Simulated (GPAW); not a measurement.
**Near-edge structure at the Mo L₃ edge of Mo on a W site in WS2 monolayer**

Aim: near-edge spectra at the defect, next to it and farther off in Mo on a W site in WS2 monolayer.

Program: GPAW 26.7.0. Level of theory: X-ray absorption from dipole matrix elements to empty bands, plane-wave PAW PBE, without spin-orbit coupling. Results are calculated unless marked as measured.

### Step 1. The starting structure

The cell holds 21 atoms: 1 Mo, 6 W and 14 S. Its edges and angles: a = 8.413 Å, b = 8.413 Å, c = 12.740 Å, α = 90.0°, β = 90.0°, γ = 60.0°. It derives from WS2. Mo on a W site, neutral, in a 21-site supercell of WS2 monolayer. Vacuum lies along c.

### Step 2. Relaxation

The cell was built by hand, so its atoms are relaxed first: near-edge features follow bond lengths closely.

relax.py

```python
import numpy as np
from ase import Atoms
from ase.parallel import parprint, paropen
from gpaw import GPAW, PW, FermiDirac, Mixer, MixerDif, setup_paths
from ase.optimize import BFGS

atoms = Atoms('MoW6S14',
    cell=[[-6.36, -5.50792157, 0],
     [1.59, -8.26188235, 0],
     [0, 0, 12.74]],
    scaled_positions=[[0, 0, 0.5],
     [0.2857143, 0.1428571, 0.5],
     [0.1428571, 0.5714286, 0.5],
     [0.5714286, 0.2857143, 0.5],
     [0.4285714, 0.7142857, 0.5],
     [0.8571429, 0.4285714, 0.5],
     [0.7142857, 0.8571429, 0.5],
     [0.7619048, 0.047619, 0.6232339],
     [0.047619, 0.1904762, 0.6232339],
     [0.9047619, 0.6190476, 0.6232339],
     [0.3333333, 0.3333333, 0.6232339],
     [0.1904762, 0.7619048, 0.6232339],
     [0.6190476, 0.4761905, 0.6232339],
     [0.4761905, 0.9047619, 0.6232339],
     [0.7619048, 0.047619, 0.3767661],
     [0.047619, 0.1904762, 0.3767661],
     [0.9047619, 0.6190476, 0.3767661],
     [0.3333333, 0.3333333, 0.3767661],
     [0.1904762, 0.7619048, 0.3767661],
     [0.6190476, 0.4761905, 0.3767661],
     [0.4761905, 0.9047619, 0.3767661]],
    pbc=True)
atoms.calc = GPAW(legacy_gpaw=True, mode=PW(400), xc='PBE', setups={},
    kpts={'size': (2, 2, 1), 'gamma': True}, occupations=FermiDirac(0.08),
    charge=0, mixer=Mixer(0.05, 8, 50), maxiter=150,
    convergence={'density': 0.0001}, txt='relax.txt')
steps = []
opt = BFGS(atoms, logfile='-')
opt.attach(lambda: steps.append([atoms.get_potential_energy(), float(np.linalg.norm(atoms.get_forces(), axis=1).max())]))
done = opt.run(fmax=0.06, steps=35)
out = dict(done=bool(done), steps=steps, frac=atoms.get_scaled_positions().tolist())
import json
with paropen('out.json', 'w') as f:
    json.dump(out, f)
```

On the command line:

```bash
OMP_NUM_THREADS=1 mpirun -n 4 gpaw python relax.py
```

Numbers of over 12 decimals in the logs are rounded to 6 here.

The program printed:

```text
Input parameters:
  convergence: {density: 0.0001}
  kpts: {gamma: True,
         size: (2, 2, 1)}
  maxiter: 150
  mixer: {backend: pulay,
          beta: 0.05,
          method: separate,
          nmaxold: 8,
          weight: 50}
  mode: {ecut: 400.0,
         name: pw}
  occupations: {fixmagmom: False,
                name: fermi-dirac,
                width: 0.08}
  xc: PBE

Initialize ...

[...]
Gap: 2.123 eV
Transition (v -> c):
  (s=0, k=0, n=90, [0.00, 0.00, 0.00]) -> (s=0, k=2, n=91, [0.50, 0.00, 0.00])
Direct/indirect transitions are different
Direct gap: 2.256 eV
Transition at: (s=0, k=0, n=90, [0.00, 0.00, 0.00])

Forces in eV/Ang:
[...]
19 S    -0.02127    0.01041   -0.04618
 20 S     0.01965    0.01322   -0.04618
Step     Time          Energy          fmax
BFGS:    0 22:30:34     -155.451498        0.113309
BFGS:    1 22:30:59     -155.453128        0.057768
[key lines of the parts left out:]
Converged after 8 iterations.
Dipole moment: (9.180428, 26.501611, -0.000000) |e|*Ang
Free energy:   -155.453128
Fermi level: 1.81695
```

Run time: 95 s. Hardware: 4 MPI ranks of Arm Neoverse V2, shared host; peak memory 0.53 GiB; 6.3 min of CPU time.

In 1 steps the energy fell by 2 meV (energies extrapolated to zero smearing) and the largest force to 0.058 eV/Å. No atom moved by more than 0.005 Å.

### Step 3. Ground state of the crystal

The ground state comes first: it tells whether the system has a gap, which decides how the excited electron is treated.

scf.py

```python
import numpy as np
from ase import Atoms
from ase.parallel import parprint, paropen
from gpaw import GPAW, PW, FermiDirac, Mixer, MixerDif, setup_paths
from gpaw.test import gen
setup_paths.insert(0, '.')
gen('Mo', name='nch2p', xcname='PBE', corehole=(2, 1, 0), write_xml=True)
from gpaw.mpi import world
world.barrier()

atoms = Atoms('MoW6S14',
    cell=[[-6.36, -5.50792157, 0],
     [1.59, -8.26188235, 0],
     [0, 0, 12.74]],
    scaled_positions=[[1, 1, 0.5],
     [0.2855063, 0.1429634, 0.5],
     [0.1429634, 0.5715302, 0.5],
     [0.5715302, 0.2855063, 0.5],
     [0.4284403, 0.7141959, 0.5],
     [0.8573638, 0.4284403, 0.5],
     [0.7141959, 0.8573638, 0.5],
     [0.7618595, 0.047631, 0.6232653],
     [0.047631, 0.1905095, 0.6232653],
     [0.904766, 0.6190628, 0.62333],
     [0.3333333, 0.3333333, 0.6233239],
     [0.1905095, 0.7618595, 0.6232653],
     [0.6190628, 0.4761712, 0.62333],
     [0.4761712, 0.904766, 0.62333],
     [0.7618595, 0.047631, 0.3767347],
     [0.047631, 0.1905095, 0.3767347],
     [0.904766, 0.6190628, 0.37667],
     [0.3333333, 0.3333333, 0.3766761],
     [0.1905095, 0.7618595, 0.3767347],
     [0.6190628, 0.4761712, 0.37667],
     [0.4761712, 0.904766, 0.37667]],
    pbc=True)
atoms.calc = calc = GPAW(legacy_gpaw=True, mode=PW(400), xc='PBE', setups={0: 'nch2p'},
    kpts={'size': (2, 2, 1), 'gamma': True}, occupations=FermiDirac(0.05),
    charge=0, mixer=Mixer(0.05, 8, 50), maxiter=150,
    convergence={'density': 0.0001}, txt='scf.txt')
energy = atoms.get_potential_energy() + calc.get_reference_energy()
ef = calc.get_fermi_level()
out = dict(energy=energy, fermi=ef, forces=atoms.get_forces().tolist())
parprint(f'all-electron energy {energy:.4f} eV, Fermi level {ef:.4f} eV')
ev = np.array([[calc.get_eigenvalues(k, s) for k in range(len(calc.get_ibz_k_points()))] for s in range(calc.get_number_of_spins())])
out['homo'], out['lumo'], out['counts'] = ev[ev < ef].max(), ev[ev > ef].min(), sorted(set((ev < ef).sum((0, 2)).tolist()))
out['filled'] = (ev[:, 0] < ef).sum(1).tolist()
import json
with paropen('out.json', 'w') as f:
    json.dump(out, f)
```

On the command line:

```bash
OMP_NUM_THREADS=1 mpirun -n 4 gpaw python scf.py
```

The program printed:

```text
Input parameters:
  convergence: {density: 0.0001}
  kpts: {gamma: True,
         size: (2, 2, 1)}
  maxiter: 150
  mixer: {backend: pulay,
          beta: 0.05,
          method: separate,
          nmaxold: 8,
          weight: 50}
  mode: {ecut: 400.0,
         name: pw}
  occupations: {fixmagmom: False,
                name: fermi-dirac,
                width: 0.05}
  setups: {0: nch2p}
  xc: PBE

Initialize ...

[... PAW data sets ...]

Reference energy: -2894770.782236  # eV

Spin-paired calculation

[... convergence settings ...]
Symmetries present (total): 2
  [... symmetry matrices ...]

4 k-points: 2 x 2 x 1 Monkhorst-Pack grid + [1/4,1/4,0.000000]
4 k-points in the irreducible part of the Brillouin zone
       k-points in crystal coordinates                weights
   0:     0.00000000    0.00000000    0.00000000          1/4
   1:     0.00000000    0.50000000    0.00000000          1/4
   2:     0.50000000    0.00000000    0.00000000          1/4
   3:     0.50000000    0.50000000    0.00000000          1/4

Wave functions: Plane wave expansion
  Cutoff energy: 400.000 eV
  Number of coefficients (min, max): 14226, 14243
  Pulay-stress correction: 0.000000 eV/Ang^3 (de/decut=0.000000)
  Using FFTW library
  Wavefunction extrapolation:
    Improved wavefunction reuse through dual PAW basis

Occupation numbers: Fermi-Dirac:
  width: 0.0500  # eV

Eigensolver
   Davidson(niter=2)

Densities:
  Coarse grid: 40*40*60 grid
  Fine grid: 80*80*120 grid
  Total Charge: 0.000000

Density mixing:
  Method: separate
  Backend: pulay
  Linear mixing parameter: 0.05
  old densities: 8
  Width of damping distribution: 1.1
  Damping of long wavelength oscillations: 50

[... Hamiltonian set-up ...]
Number of atoms: 21
Number of atomic orbitals: 147
Number of bands in calculation: 114
Number of valence electrons: 182
Bands to converge: occupied

... initialized

Initializing position-dependent things.

Density initialized from atomic densities
Creating initial wave functions:
  114 bands from LCAO basis set

                           S

             S       SW
               S       S
                W       W  S
          S  S    S  S
           W       W
               S       S
             W
       Mo S       S

Atomic positions and initial magnetic moments

Positions:
   0 Mo    -4.770000  -13.769804    6.370000    ( 0.0000,  0.0000,  0.0000)
   1 W     -1.588508   -2.753693    6.370000    ( 0.0000,  0.0000,  0.0000)
   2 W     -0.000514   -5.509346    6.370000    ( 0.0000,  0.0000,  0.0000)
   3 W     -3.180977   -5.506763    6.370000    ( 0.0000,  0.0000,  0.0000)
   4 W     -1.589309   -8.260418    6.370000    ( 0.0000,  0.0000,  0.0000)
   5 W     -4.771614   -8.262016    6.370000    ( 0.0000,  0.0000,  0.0000)
   6 W     -3.179077  -11.017174    6.370000    ( 0.0000,  0.0000,  0.0000)
[...]
18 S     -0.000284   -7.343705    4.799600    ( 0.0000,  0.0000,  0.0000)
  19 S     -3.180127   -7.343820    4.798776    ( 0.0000,  0.0000,  0.0000)
  20 S     -1.589871  -10.097784    4.798776    ( 0.0000,  0.0000,  0.0000)

Unit cell:
           periodic     x           y           z      points  spacing
  1. axis:    yes   -6.360000   -5.507922    0.000000    40     0.1822
  2. axis:    yes    1.590000   -8.261882    0.000000    40     0.1822
  3. axis:    yes    0.000000    0.000000   12.740000    60     0.2123

  Lengths:   8.413489   8.413489  12.740000
  Angles:   90.000000  90.000000  60.000000

Effective grid spacing dv^(1/3) = 0.2011

iter:   1  -158.857607
iter:   2  -158.344064   -0.80  -1.21
iter:   3  -156.888754   -1.38  -1.23
iter:   4  -155.835299   -1.48  -1.30
iter:   5  -155.499810   -1.58  -1.43
iter:   6  -156.045515   -1.62  -1.68
iter:   7  -155.744127   -2.58  -1.84
iter:   8  -155.500224   -2.36  -1.91
iter:   9  -155.461992   -2.83  -2.24
iter:  10  -155.454665c  -3.50  -2.62
iter:  11  -155.455650c  -3.48  -2.78
iter:  12  -155.454140c  -3.98  -2.88
iter:  13  -155.452056c  -4.21  -3.00
iter:  14  -155.452059c  -5.10  -3.70
iter:  15  -155.452031c  -5.60  -3.75
iter:  16  -155.452037c  -5.68  -3.94
iter:  17  -155.452022c  -6.15  -3.87
iter:  18  -155.452020c  -6.41  -4.11c
iter:  19  -155.452020c  -6.79  -4.27c
iter:  20  -155.452019c  -6.96  -4.53c
iter:  21  -155.452019c  -7.32  -4.84c
iter:  22  -155.452019c  -7.55c -4.90c

Converged after 22 iterations.

Dipole moment: (9.180187, 26.500922, -0.000000) |e|*Ang

Energy contributions relative to reference atoms: (reference = -2894770.782236)

Kinetic:        +86.472151
Potential:     -107.359349
External:        +0.000000
XC:            -134.840408
Entropy (-ST):   -0.000000
Local:           +0.275587
SIC:             +0.000000
--------------------------
Free energy:   -155.452019
Extrapolated:  -155.452019

Showing only first 2 kpts
 Kpt  Band  Eigenvalues  Occupancy
  0    89      0.08330    2.00000
  0    90      0.80989    2.00000
  0    91      3.06563    0.00000
  0    92      3.06564    0.00000

  1    89      0.52920    2.00000
  1    90      0.53486    2.00000
  1    91      2.93241    0.00000
  1    92      3.09020    0.00000

Fermi level: 1.84556

Gap: 2.123 eV
Transition (v -> c):
  (s=0, k=0, n=90, [0.00, 0.00, 0.00]) -> (s=0, k=1, n=91, [0.00, 0.50, 0.00])
Direct/indirect transitions are different
Direct gap: 2.256 eV
Transition at: (s=0, k=0, n=90, [0.00, 0.00, 0.00])

Forces in eV/Ang:
  0 Mo   -0.00000    0.00000    0.00000
  1 W     0.06347    0.00922    0.00000
  2 W    -0.02375   -0.05958    0.00000
  3 W    -0.03974    0.05037    0.00000
  4 W     0.02098    0.06096    0.00000
  5 W    -0.06329   -0.01232    0.00000
  6 W     0.04234   -0.04865    0.00000
[...]
18 S    -0.01380    0.00913   -0.03000
 19 S    -0.01599    0.00949   -0.05334
 20 S     0.01624    0.00903   -0.05333
Scalar-relativistic atomic PBE calculation for Mo (Molybdenum, Z=42)
Core hole in 2p state (2p occupation: 6.0)
750 radial gridpoints.
|------------------------------------------------|
|------------------------------------------------|
[... the atom generator's iteration count ...]

Energy contributions:
-------------------------
Kinetic:    +4170.986762
XC:          -123.440067
Potential:  -8094.899286
-------------------------
Total:      -4047.352591

state      eigenvalue         ekin         rmax
-----------------------------------------------
1s^2.0 :  -727.913409   923.883297        0.023
2s^2.0 :  -102.830121   186.951624        0.130
2p^6.0 :   -91.979552   179.937345        0.104
3s^2.0 :   -17.503128    49.305791        0.384
3p^6.0 :   -13.938035    45.590070        0.377
3d^10.0:    -8.121184    40.160970        0.323
4s^2.0 :    -2.363253    11.014222        0.989
4p^6.0 :    -1.414509     8.855203        1.072
4d^5.0 :    -0.137943     3.934393        1.383
5s^1.0 :    -0.150085     1.099519        2.948
5p^0.0 :    -0.038372     0.455888        4.116
-----------------------------------------------
(units: Bohr and Hartree)

Generating PAW setup
Kinetic energy of the core from tauc = 4155.145834655584
Cutoffs:
rc(s)=2.340
rc(p)=2.450
rc(d)=2.450
rc(vbar)=2.340
rc(comp)=2.270
rc(nct)=2.450

Kinetic energy of the core states: 4075.055618
Charge: 0.0
Core electrons: 28.0
Valence electrons: 14.0
Pseudo-core charge: 0.000407
Shape function alpha=1.941
Pseudo-electron charge 7.296005
state    eigenvalue         norm
--------------------------------
4s(2) :    -2.363253     0.496925
5s(1) :    -0.150085     0.978120
4p(6) :    -1.414509     0.335875
5p(0) :    -0.038372     0.985136
4d(5) :    -0.137943     0.661676
*d    :     0.862057
--------------------------------

Diagonalizing with gridspacing h=0.050

state   all-electron     PAW
-------------------------------
4s:      -2.363253    -2.363925
4p:      -1.414509    -1.415820
4d:      -0.137943    -0.139490
*f:                    0.064731
-------------------------------
all-electron energy -2894926.2343 eV, Fermi level 1.8456 eV
```

Elapsed: 71 s, on 4 MPI ranks; peak memory 0.5 GiB; 4.7 min of CPU time.

The mesh shows a gap of 2.12 eV. The excited electron is kept all the same, which keeps the cell neutral.

### Step 4. Cell without a hole, the energy reference

The photon energy needs a difference of total energies, so the cell and mesh of the coming hole run are first run without a hole.

scf.py: that of step 3 with these lines changed.

```diff
@@ -14,3 +14,3 @@
      [0, 0, 12.74]],
-    scaled_positions=[[1, 1, 0.5],
+    scaled_positions=[[0, 0, 0.5],
      [0.2855063, 0.1429634, 0.5],
@@ -37,3 +37,3 @@
 atoms.calc = calc = GPAW(legacy_gpaw=True, mode=PW(400), xc='PBE', setups={0: 'nch2p'},
-    kpts={'size': (2, 2, 1), 'gamma': True}, occupations=FermiDirac(0.05),
+    kpts={'size': (2, 2, 1), 'gamma': True}, occupations=FermiDirac(0.02),
     charge=0, mixer=Mixer(0.05, 8, 50), maxiter=150,
```

The program printed:

```text
Input parameters:
  convergence: {density: 0.0001}
  kpts: {gamma: True,
         size: (2, 2, 1)}
  maxiter: 150
  mixer: {backend: pulay,
          beta: 0.05,
          method: separate,
          nmaxold: 8,
          weight: 50}
  mode: {ecut: 400.0,
         name: pw}
  occupations: {fixmagmom: False,
                name: fermi-dirac,
                width: 0.02}
  setups: {0: nch2p}
  xc: PBE

Initialize ...

[...]
5s(1) :    -0.150085     0.978120
4p(6) :    -1.414509     0.335875
5p(0) :    -0.038372     0.985136
4d(5) :    -0.137943     0.661676
*d    :     0.862057
--------------------------------

Diagonalizing with gridspacing h=0.050

state   all-electron     PAW
-------------------------------
4s:      -2.363253    -2.363925
4p:      -1.414509    -1.415820
4d:      -0.137943    -0.139490
*f:                    0.064731
-------------------------------
all-electron energy -2894926.2343 eV, Fermi level 1.7919 eV
[key lines of the parts left out:]
Converged after 22 iterations.
Dipole moment: (9.180187, 26.500922, -0.000000) |e|*Ang
Free energy:   -155.452019
Fermi level: 1.79191
```

Run time: 71 s. Hardware: 4 MPI ranks; peak memory 0.5 GiB; 4.8 min of CPU time.

Reference energy: -2894926.234 eV with the cores included.

[end of part 1 of 3]

[Banner, clock and machine lines of the logs are left out without a mark of their own.]

[Logs are printed without paths, hosts, clocks, repeated set-up lines and the standing remarks that a program may print on its own settings, such as how far it seeks lower states.]

[Hosts, paths, dates, database ids (printed as entryN), source tags and the programs' standing remarks are cut or masked in the printed files.]

[Lists of maxima count a maximum above −3 eV only where it reaches 4 % of the highest in the window and stands out from its surroundings by 2 % of it (1.5 % where it reaches 55 %); shoulders and weaker maxima are passed over, and of the rest the first, up to two pre-edge ones and the few strongest are named.]
